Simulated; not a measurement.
Records of electronic-structure calculations.

```
(ZnS)1(MgS)3 [0001] superlattice, started as wurtzite: relaxing the cell for a p
1.0
     3.99580    0.00000    0.00000
    -1.99790    3.46047    0.00000
     0.00000    0.00000   12.94855
Mg S Zn
3 4 1
Direct
  0.66667 0.33333 0.24471
  0.33333 0.66667 0.49903
  0.66667 0.33333 0.75313
  0.33333 0.66667 0.18286
  0.66667 0.33333 0.43547
  0.33333 0.66667 0.68963
  0.66667 0.33333 0.94461
  0.33333 0.66667 0.00057
# method: DFT PBE, scalar-relativistic, plane waves, PAW
# program: unnamed code
# settings of one run: cutoff 420 eV, 6×6×2 k-mesh, fixed occupations
# cost: 4 runs, 30 s in all on 4 threads of Arm Neoverse V1, shared host (the runs of this entry)
# notes: The structure was built from a prototype and need not be the compound’s stable phase. The starting cell was built on a prototype and not taken from a measurement, so the phase need not exist.
# space group after relaxation (within 0.01 Å): P3m1
# lattice constant a: 3.996 Å
# lattice constant b: 3.996 Å
# lattice constant c: 12.949 Å
# volume per atom: 22.4 Å³
# gap on the k-mesh: 2.65 eV
```

[Logs are printed without paths, hosts, clocks, repeated set-up lines and the standing remarks that a program may print on its own settings, such as how far it seeks lower states.]

[Hosts, paths, dates, database ids (printed as entryN), source tags and the programs' standing remarks are cut or masked in the printed files.]
